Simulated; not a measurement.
# 1T-SbSeBr monolayer in a perpendicular field, part 2 of 2

Wanted: the out-of-plane response of the 1T-SbSeBr monolayer. A positive field points along +c.

Plane-wave DFT, PBE-D3(BJ), built-in PAW.

So far. Step 2 (Relaxation): The lattice constant a goes from 4.120 to 4.013 Å.

**3. Single point, field 0**

A sawtooth potential applies the field, turning back in the middle of the vacuum. With the dipole correction the typed value is the field outside the slab. The induced dipole is small, so the SCF threshold is tight.

The cell differs from the one that the last finished run ended in (c 36.807 → 21.455 Å).

input.yaml reads:

```yaml
crystal:
  lattice:
    - [4.0130648877, 0.0, 0.0]
    - [-2.0065324438, 3.4754161398, 0.0]
    - [0.0, 0.0, 21.4553291855]
  atoms:
    - { symbol: Br, position: [0.6666666667, 0.3333333333, 0.419476202] }
    - { symbol: Sb, position: [0.0, 0.0, 0.5081229898] }
    - { symbol: Se, position: [0.3333333333, 0.6666666667, 0.580523798] }
kpoints:
  mp_grid: { grid: [12, 12, 1] }
  band_path:
    path: [[0, 0, 0], [0.5, 0, 0], [0.33333333, 0.33333333, 0], [0, 0, 0]]
    npoints: 16
hamiltonian:
  xc: pbe
  dispersion: d3bj
scf:
  occupations: { method: fermi_dirac, width: 0.02585 }
  convergence: { dr2_threshold: 1.0e-10 }
efield:
  axis: 3
  dipole_correction: true
  ramp_position: 0.97
  ramp_width: 0.06
  amplitude: 0
output:
  dos: { projected: true, e_range: [-6, 5] }
  write_potential: true
  write_density: true
  volumetric_format: npy
  elf: true
```

Started as:

```bash
> dft run input.yaml --threads 2 --pin off --max-ram 3072MiB --backend cpu --events-out ev --progress --plain --runs-dir out
```

Numbers of over 12 decimals in the logs are rounded to 6 here.

What it wrote:

```text
[...]
Crystal: 3 atoms, lattice volume = 299.239 Å³
Basis set: ecut = 420 eV, 5891 PW (Γ)
Bands: 23, of which v1, the nominal top of the filled ones, is band 19 counted from 1 (18 counted from 0)
Symmetry: 6 space group operations
[...]
k-points: 19 of 144 (time reversal used)
[...]
SCF iter   1: F=—  HF=-14738.753185 eV  |F-HF|=—  |Δ(HF+E_count)|=         —  Δρ=9.26e-4  dr2=5.02e-3  ethr=1.77e-3  p=0.030 e·Å  D=1.82e-2 V/Å  ΔV_dip=-0.39 eV  dr2_dipole=6.60e-4  V_vac-E_F(+/−)=5.06/5.45 eV  ⟨swp⟩=10.3  Hψ=2571  notcnv=0
efield: sawtooth ramp at fractional position 0.9700 (set: `efield.ramp_position`, or a place that a band, a saddle search or an elastic batch's reference lends), width 0.0600; the density the first Hamiltonian is built on has a dipole p = 0.030 e·Å; the dipole correction subtracts the counter field D = 1.82e-2 V/Å, which shifts the + side's vacuum level by -0.39 eV against the − side's; the planar-averaged density in the ramp window peaks in size at 3.8e-6 e/Å³
[...]
SCF iter   2: F=—  HF=-14738.755685 eV  |F-HF|=—  |Δ(HF+E_count)|=   2.50e-3  Δρ=7.39e-4  dr2=1.20e-2  ethr=1.32e-5  p=0.042 e·Å  D=2.56e-2 V/Å  ΔV_dip=-0.55 eV  dr2_dipole=2.62e-3  V_vac-E_F(+/−)=5.00/5.54 eV  ⟨swp⟩=2.9  Hψ=964  notcnv=0
[...]
SCF iter  10: F=-14738.755071 eV  HF=-14738.755071 eV  |F-HF|=0.00e0  |Δ(HF+E_count)|=  2.82e-10  Δρ=6.57e-8  dr2=1.19e-11  ethr=1.00e-12  p=0.038 e·Å  D=2.29e-2 V/Å  ΔV_dip=-0.49 eV  dr2_dipole=1.12e-14  V_vac-E_F(+/−)=4.99/5.48 eV  ⟨swp⟩=2.5  Hψ=1558  notcnv=0
SCF 1 converged in 10 iterations: F = -14738.755071 eV  dr2 = 1.19e-11
[...]
NSCF: frozen V_eff on 49 k-points
efield: sawtooth ramp at fractional position 0.9700 (kept from the solve that this one continues, or follows in the run), width 0.0600; the density the first Hamiltonian is built on has a dipole p = 0.038 e·Å; the dipole correction subtracts the counter field D = 2.29e-2 V/Å, which shifts the + side's vacuum level by -0.49 eV against the − side's; the planar-averaged density in the ramp window peaks in size at 1.3e-6 e/Å³
[...]
SCF converged after 10 iterations
Free energy (F): -14738.755071 eV
[...]
Internal energy: -14738.755071 eV  (E = F + TS)
E sigma→0 (E₀):  -14738.755071 eV
Fermi energy:    -1.674653 eV
Dipole field:    D = 0.022945 V/Å  (p = 0.037944 e·Å, saw-weighted, corrected)
Work function:   Φ+ = 4.9888 eV   Φ− = 5.4811 eV
Levels:          The Fermi level and band energies are counted from a zero that moves with the ramp; work functions are not
[...]
--- Band table (eV; the first three rows and the last of 19) ---
  k-point 0: bands = [... 15 lower, -4.0004, -3.5086, -3.5086, -2.8011, -1.0632, 0.0621, 0.0621, 2.8670]
  k-point 1: bands = [... 15 lower, -4.1364, -3.8266, -3.5059, -2.5206, -0.7401, 0.0242, 0.1758, 2.9654]
  k-point 2: bands = [... 15 lower, -4.4340, -4.1378, -3.5441, -2.3689, -0.4619, 0.4086, 0.4413, 3.1795]
  k-point 18: bands = [... 15 lower, -6.0712, -4.3021, -4.0780, -2.8071, 0.5232, 0.9873, 1.6248, 5.0213]
```

Run time: 8.7 s. Hardware: 2 threads of Intel Xeon Platinum 8488C (Sapphire Rapids), shared host; peak memory 0.63 GiB; 17 s of CPU time.

The column dr2 measures how far the density is from self-consistency, as an energy; F and HF (Harris–Foulkes) agree once it is small.

Numbers from this step:

```
gap on the k-mesh                  : 1.284 eV
dipole along the normal            : 0.03794 e·Å
gap along the path                 : 1.263 eV
smallest direct gap along the path : 1.733 eV
step between the vacuum levels     : -0.4923 eV
ionisation energy, upper face      : 5.641 eV
electron affinity, upper face      : 4.377 eV
ionisation energy, lower face      : 6.133 eV
gap, the smaller of path and mesh  : 1.263 eV
```

Running mean over a fixed 2.5 Å (it still follows the layers) of the planar mean; the ramp of the sawtooth is left out. Electron's electrostatic potential energy less the Fermi level against z:

z (Å), electron's electrostatic potential energy less the Fermi level (eV) and a bar from the least value:
```
     2.98       5.48 ##############################
     3.43       5.48 ##############################
     3.87       5.48 ##############################
     4.17       5.48 ##############################
     4.62       5.48 ##############################
     5.07       5.48 ##############################
     5.51       5.48 ##############################
     5.96       5.46 ##############################
     6.26       5.44 ##############################
     6.70       5.30 #############################
     7.15       4.70 ############################
     7.60       2.95 #######################
     8.05       0.73 ################
     8.49      -0.85 ###########
     8.79      -1.59 #########
     9.24      -3.04 #####
     9.68      -4.46 #
    10.13      -4.75 
    10.58      -4.39 #
    10.88      -4.33 #
    11.32      -4.58 
    11.77      -4.22 ##
    12.22      -2.93 #####
    12.66      -1.15 ###########
    12.96       0.01 ##############
    13.41       1.61 ###################
    13.86       2.97 #######################
    14.30       4.11 ##########################
    14.75       4.75 ############################
    15.20       4.93 ############################
    15.50       4.96 ############################
    15.94       4.98 #############################
    16.39       4.99 #############################
    16.84       4.99 #############################
    17.28       4.99 #############################
    17.58       4.99 #############################
    18.03       4.99 #############################
    18.48       4.99 #############################
```

The density of states has structure finer than the step of the table below, so its rows give means over 0.25 eV, whole bins alone (the curve runs from -6 to 2.6 eV). Peaks (eV: height): -5.010: 4.47, -2.660: 8.00, -2.470: 19.5, -2.170: 6.87, -1.120: 8.84, 2.190: 4.49, 2.410: 7.54.

The density of states by energy, zero at the Fermi level of the run, which the smearing sets inside the gap; means over each step:

energy (eV), density of states (states/eV a cell) and a bar:
```
    -5.50        0.0 
    -5.25        1.0 #####
    -5.00        2.5 ############
    -4.75        1.4 #######
    -4.50        2.3 ###########
    -4.25        2.1 ##########
    -4.00        3.0 ###############
    -3.75        3.4 #################
    -3.50        2.9 ##############
    -3.25        1.9 #########
    -3.00        1.7 ########
    -2.75        2.9 ##############
    -2.50        6.1 ##############################
    -2.25        5.5 ###########################
    -2.00        2.4 ############
    -1.75        0.3 #
    -1.50        1.2 ######
    -1.25        2.3 ###########
    -1.00        2.8 ##############
    -0.75        2.0 ##########
    -0.50        0.0 
    -0.25        0.0 
     0.00        0.0 
     0.25        0.0 
     0.50        0.0 
     0.75        0.1 #
     1.00        0.3 #
     1.25        0.8 ####
     1.50        2.2 ###########
     1.75        2.5 ############
     2.00        2.7 #############
     2.25        2.7 #############
```

Projected DOS per atom over height of the atomic layer and energy from the Fermi level. Layers: Br Sb Se from below.

Ten even steps from '_' (0.00 states/eV) to '@' (3.25 states/eV), each cell a mean:
```
..##--
..++::
..==..
__..__
______
______
______
______
..__::
::..--
..__..
..__::
@@__%%
**__==
::....
--::::
==--::
::::..
..::..
::::::
______
______
```
Columns: height of the atomic layer (Å) from 9 to 12.5 (not evenly spaced); rows upwards: energy from the Fermi level (eV) from -5.96 to 2.59.

Electronic bands along the path, in eV, zero at the Fermi level of the run, which the smearing sets inside the gap:

| point | band 16 | band 17 | band 18 | band 19 | band 20 | band 21 | band 22 | band 23 |
| --- | --- | --- | --- | --- | --- | --- | --- | --- |
| Γ | -2.33 | -1.83 | -1.83 | -1.13 | 0.61 | 1.74 | 1.74 | 4.54 |
| halfway | -3.08 | -2.48 | -1.95 | -0.94 | 1.35 | 2.39 | 2.63 | 5.01 |
| M | -3.59 | -2.47 | -2.14 | -1.66 | 1.50 | 2.67 | 2.78 | 4.56 |
| halfway | -3.88 | -2.54 | -2.39 | -1.24 | 2.22 | 2.35 | 2.97 | 5.21 |
| K | -4.40 | -2.63 | -2.40 | -1.13 | 2.20 | 2.66 | 3.30 | 6.70 |
| halfway | -3.08 | -2.50 | -2.24 | -0.78 | 1.85 | 2.17 | 2.71 | 5.26 |
| Γ | -2.33 | -1.83 | -1.83 | -1.13 | 0.61 | 1.74 | 1.74 | 4.54 |

The electronic bands as a text plot (rows in eV, shown from -5.3 to 4.5 only):

```
    4.3 |+                                                      +
    3.9 |
    3.5 |
    3.1 |                         ++++++++++++++
    2.7 |          +++++++++++++++   ++++++++++++++++++++
    2.3 |       +++++            +++++++++++++++++++++   +++
    1.9 |+++++++                ++              +++++++++++++++++
    1.5 |        +++++++++++++++                       ++++++
    1.1 |   +++++                                           +++
    0.7 |+++                                                   ++
    0.3 |
   -0.2 |
   -0.6 |    ****                                     *******
   -1.0 |****    ****                *****************       ****
   -1.4 |            *****     ******
   -1.8 |************     *****                           *******
   -2.2 |******      ********************************************
   -2.6 |  *******************************************   ******
   -3.0 |************                               ***** *******
   -3.4 |    *** **************                 ****   *****
   -3.8 |       *    ****************        ***      ****
   -4.2 |        ***             ************    ******
   -4.7 |           **               **** **********
   -5.1 |             *************************
         Γ                   M           K                      Γ
```

Valence density in the ca plane at fractional y = 0.000, with atoms of Sb within 0.2 Å of it. It is the smooth field of the valence electrons, not physical close to the nuclei.

Values in units of 1e0 e/Å³, 6 rows by 16 columns, each cell a mean:
```
0.0 0.0 0.0 0.0 0.0 0.1 1.1 6.1 0.4 0.0 0.0 0.0 0.0 0.0 0.0 0.0
0.0 0.0 0.0 0.0 0.0 0.1 0.2 0.4 0.2 0.1 0.0 0.0 0.0 0.0 0.0 0.0
0.0 0.0 0.0 0.0 0.1 0.3 0.1 0.1 0.2 0.2 0.0 0.0 0.0 0.0 0.0 0.0
0.0 0.0 0.0 0.0 0.1 0.2 0.1 0.1 0.2 0.2 0.0 0.0 0.0 0.0 0.0 0.0
0.0 0.0 0.0 0.0 0.0 0.1 0.3 0.9 0.2 0.1 0.0 0.0 0.0 0.0 0.0 0.0
0.0 0.0 0.0 0.0 0.0 0.1 1.5 9.8 0.5 0.0 0.0 0.0 0.0 0.0 0.0 0.0
```
Columns run along c (16.0 Å, from fractional 0.17 to 0.92 of the cell), rows up along a (4.0 Å). Atoms in or near the plane, at fractional coordinates: Sb at (0.51, 0.00).

ELF in the ca plane at fractional y = 0.000, with atoms of Sb within 0.2 Å of it. It is the smooth field of the valence electrons, not physical close to the nuclei.

Values, 6 rows by 16 columns, each cell a mean:
```
0.00 0.00 0.00 0.00 0.00 0.01 0.03 0.16 0.30 0.17 0.23 0.05 0.01 0.00 0.00 0.00
0.00 0.00 0.00 0.00 0.00 0.06 0.34 0.37 0.32 0.36 0.44 0.33 0.07 0.00 0.00 0.00
0.00 0.00 0.00 0.00 0.01 0.17 0.66 0.72 0.22 0.28 0.65 0.63 0.21 0.01 0.00 0.00
0.00 0.00 0.00 0.00 0.01 0.15 0.61 0.66 0.22 0.30 0.62 0.58 0.18 0.01 0.00 0.00
0.00 0.00 0.00 0.00 0.00 0.03 0.21 0.25 0.35 0.34 0.35 0.21 0.04 0.00 0.00 0.00
0.00 0.00 0.00 0.00 0.00 0.00 0.02 0.17 0.26 0.12 0.22 0.03 0.00 0.00 0.00 0.00
```
Columns run along c (16.0 Å, from fractional 0.09 to 0.84 of the cell), rows up along a (4.0 Å). Atoms in or near the plane, at fractional coordinates: Sb at (0.51, 0.00).

Electrostatic potential energy in the ca plane at fractional y = 0.000, with atoms of Sb within 0.2 Å of it. With pseudopotentials it is smooth inside the atoms' cores, unlike the true potential.

Values in eV, 6 rows by 16 columns, each cell a mean:
```
  4   4   4   4   4   4   3   0 -21 -26  -5   2   3   3   3   3
  4   4   4   4   4   4   3   1  -7 -11  -1   2   3   3   3   3
  4   4   4   4   4   4   1  -1   0   0  -2   1   3   3   3   3
  4   4   4   4   4   4   2   0   0  -1  -2   1   3   3   3   3
  4   4   4   4   4   4   3   1 -12 -17  -2   2   3   3   3   3
  4   4   4   4   4   4   3   0 -23 -27  -7   2   3   3   3   3
```
Columns run along c (16.0 Å, from fractional 0.09 to 0.84 of the cell; values clipped at the 3rd and 97th percentile), rows up along a (4.0 Å). Atoms in or near the plane, at fractional coordinates: Sb at (0.51, 0.00).

The gap is 1.26 eV, with the valence edge 5.64 eV and the conduction edge 4.38 eV under the upper vacuum level. Spin-orbit coupling, left out in this run, matters for the bands of elements this heavy.

**4. Atoms held, field 0.1 V/Å**

input.yaml: that of step 3 with these lines changed.

```diff
@@ -25,5 +25,4 @@
   ramp_width: 0.06
-  amplitude: 0
+  amplitude: 0.1
 output:
-  dos: { projected: true, e_range: [-6, 5] }
   write_potential: true
@@ -31,2 +30 @@
   volumetric_format: npy
-  elf: true
```

What it wrote:

```text
[...]
Crystal: 3 atoms, lattice volume = 299.239 Å³
Basis set: ecut = 420 eV, 5891 PW (Γ)
Bands: 23, of which v1, the nominal top of the filled ones, is band 19 counted from 1 (18 counted from 0)
Symmetry: 6 space group operations
[...]
k-points: 19 of 144 (time reversal used)
[...]
--- Band table (eV; the first three rows and the last of 19) ---
  k-point 0: bands = [... 15 lower, -4.0009, -3.5005, -3.5005, -2.7850, -1.0587, 0.0703, 0.0703, 3.0364]
  k-point 1: bands = [... 15 lower, -4.1352, -3.8198, -3.4996, -2.5091, -0.7337, 0.0322, 0.1841, 3.1619]
  k-point 2: bands = [... 15 lower, -4.4309, -4.1303, -3.5399, -2.3604, -0.4536, 0.4172, 0.4496, 3.3437]
  k-point 18: bands = [... 15 lower, -6.0681, -4.3041, -4.0702, -2.8028, 0.5322, 0.9980, 1.6343, 5.0621]
[key lines of the parts left out:]
SCF converged after 13 iterations
Free energy (F): -14738.760927 eV
Fermi energy:    -1.668140 eV
Dipole field:    D = 0.047875 V/Å  (p = 0.079170 e·Å, saw-weighted, corrected)
```

The job ended after 9.2 s (2 threads; peak memory 0.58 GiB; 18 s of CPU time).

The dipole is 0.0792 e·Å, 0.0412 e·Å from its value without field, and the gap 1.260 eV.

**5. Single point, field -0.1 V/Å**

input.yaml: that of step 4 with these lines changed.

```diff
@@ -25,3 +25,3 @@
   ramp_width: 0.06
-  amplitude: 0.1
+  amplitude: -0.1
 output:
```

What it wrote:

```text
[...]
Crystal: 3 atoms, lattice volume = 299.239 Å³
Basis set: ecut = 420 eV, 5891 PW (Γ)
Bands: 23, of which v1, the nominal top of the filled ones, is band 19 counted from 1 (18 counted from 0)
Symmetry: 6 space group operations
[...]
k-points: 19 of 144 (time reversal used)
[...]
--- Band table (eV; the first three rows and the last of 19) ---
  k-point 0: bands = [... 15 lower, -4.0009, -3.5173, -3.5173, -2.8182, -1.0686, 0.0531, 0.0531, 2.6068]
  k-point 1: bands = [... 15 lower, -4.1386, -3.8339, -3.5129, -2.5330, -0.7475, 0.0153, 0.1667, 2.7013]
  k-point 2: bands = [... 15 lower, -4.4382, -4.1461, -3.5492, -2.3781, -0.4713, 0.3989, 0.4320, 2.9363]
  k-point 18: bands = [... 15 lower, -6.0752, -4.3010, -4.0867, -2.8123, 0.5132, 0.9756, 1.6144, 4.9744]
[key lines of the parts left out:]
SCF converged after 12 iterations
Free energy (F): -14738.753339 eV
Fermi energy:    -1.682028 eV
Dipole field:    D = -0.001998 V/Å  (p = -0.003305 e·Å, saw-weighted, corrected)
```

Run time: 9.1 s. Hardware: 2 threads; peak memory 0.58 GiB; 18 s of CPU time.

The dipole is -0.00330 e·Å, -0.0412 e·Å from its value without field, and the gap 1.267 eV.

**6. Response, atoms held**

This step: plane-wave DFT, PBE-D3(BJ), built-in PAW; response to a field along the normal, atoms held.

The dipoles give the slope, and the difference of two potentials shows where the field is screened.

This step gave:

- equivalent conductor thickness p/(ε₀AE): 5.350 Å
- distance between the outer atoms: 3.455 Å

Dipole of the cell against applied field:

| applied field (V/Å) | dipole of the cell (e·Å) |
| --- | --- |
| -0.1000 | -0.00330 |
| 0.0000 | 0.0379 |
| 0.1000 | 0.0792 |

Local field over the applied field, running mean. From the potentials at -0.1 and 0.1 V/Å; running mean over 2.5 Å. Local field over applied field against z:

| z (Å) | local field over applied field |
| --- | --- |
| 4.5 | 0.999 |
| 5.0 | 0.998 |
| 5.5 | 0.993 |
| 6.0 | 0.978 |
| 6.5 | 0.937 |
| 7.0 | 0.846 |
| 7.5 | 0.701 |
| 8.0 | 0.531 |
| 8.5 | 0.359 |
| 9.0 | 0.212 |
| 9.5 | 0.116 |
| 10.0 | 0.0694 |
| 10.5 | 0.0421 |
| 11.0 | 0.0323 |
| 11.5 | 0.0401 |
| 12.0 | 0.0758 |
| 12.5 | 0.170 |
| 13.0 | 0.324 |
| 13.5 | 0.501 |
| 14.0 | 0.675 |
| 14.5 | 0.824 |
| 15.0 | 0.922 |
| 15.5 | 0.970 |
| 16.0 | 0.989 |
| 16.5 | 0.996 |
| 17.0 | 0.999 |

Electrons, planar mean, per unit field. Induced electron density against z:

z (Å), induced electron density (e/Å³ per V/Å) and a bar from the least value:
```
     4.02    0.00000 ###############
     4.32    0.00000 ###############
     4.77    0.00000 ###############
     5.07    0.00001 ###############
     5.51    0.00003 ###############
     5.81    0.00006 ###############
     6.26    0.00017 ###############
     6.56    0.00033 ################
     6.85    0.00062 #################
     7.30    0.00148 #####################
     7.60    0.00241 #########################
     8.05    0.00356 ##############################
     8.34    0.00303 ############################
     8.79    0.00129 ####################
     9.09    0.00075 ##################
     9.39    0.00057 #################
     9.83   -0.00007 ##############
    10.13   -0.00016 ##############
    10.58    0.00006 ###############
    10.88    0.00055 #################
    11.32    0.00058 #################
    11.62   -0.00012 ##############
    12.07   -0.00078 ###########
    12.37   -0.00085 ###########
    12.66   -0.00134 #########
    13.11   -0.00269 ###
    13.41   -0.00342 
    13.86   -0.00264 ###
    14.15   -0.00176 #######
    14.60   -0.00082 ###########
    14.90   -0.00047 #############
    15.20   -0.00026 ##############
    15.64   -0.00010 ##############
    15.94   -0.00005 ##############
    16.39   -0.00002 ###############
    16.69   -0.00001 ###############
    17.13    0.00000 ###############
    17.43    0.00000 ###############
```

The smaller of the gaps on the path and on the k-mesh, counted as 0 under 0.03 eV. The gap by applied field:

| applied field (V/Å) | gap (eV) |
| --- | --- |
| -0.1000 | 1.27 |
| 0.0000 | 1.26 |
| 0.1000 | 1.26 |

By hand: between -0.1 and 0.1 V/Å the dipole changes by 0.08247 e·Å, a slope of 0.4124 e·Å²/V. A perfect conductor of thickness t has p = ε₀AEt, so t = 180.95 × 0.4124 / 13.947 = 5.35 Å (e/ε₀ = 180.95 V·Å, A in Å²).

The induced dipole is that of a conductor 5.35 Å thick.

**7. Results**

```
gap without field                          : 1.26 eV
ionisation energy, upper face              : 5.64 eV
electron affinity, upper face              : 4.38 eV
step between the vacuum levels             : -0.492 eV
equivalent conductor thickness, atoms held : 5.35 Å
```

In words: The induced dipole equals that of a perfect conductor 5.35 Å thick, while the outer atoms lie 3.46 Å apart; an out-of-plane ε follows only once a thickness t is chosen, by 1 − 1/ε = 5.35 Å / t. The two faces differ: the vacuum level above lies 0.49 eV lower than the one below. The gap stays within 0.01 eV of 1.26 eV over the fields run, up to 0.1 V/Å in size. Semilocal functionals give gaps that are too small, and excitons are not included. Spin-orbit coupling is left out, which matters for the bands of elements this heavy.

[Logs are printed without paths, hosts, clocks, repeated set-up lines and the standing remarks that a program may print on its own settings, such as how far it seeks lower states.]

[Hosts, paths, dates, database ids (printed as entryN), source tags and the programs' standing remarks are cut or masked in the printed files.]

[Maps of the electrostatic potential energy from the program leave out the sawtooth potential of an applied field or a dipole correction, so their vacuum need not be flat; planar profiles and work functions include it.]

[The density of states shown here was stored with 400 of the rows of the run's finer table, so its peaks can read low, often by over a quarter, or be missed, and its means over a window can be off by a tenth or more.]
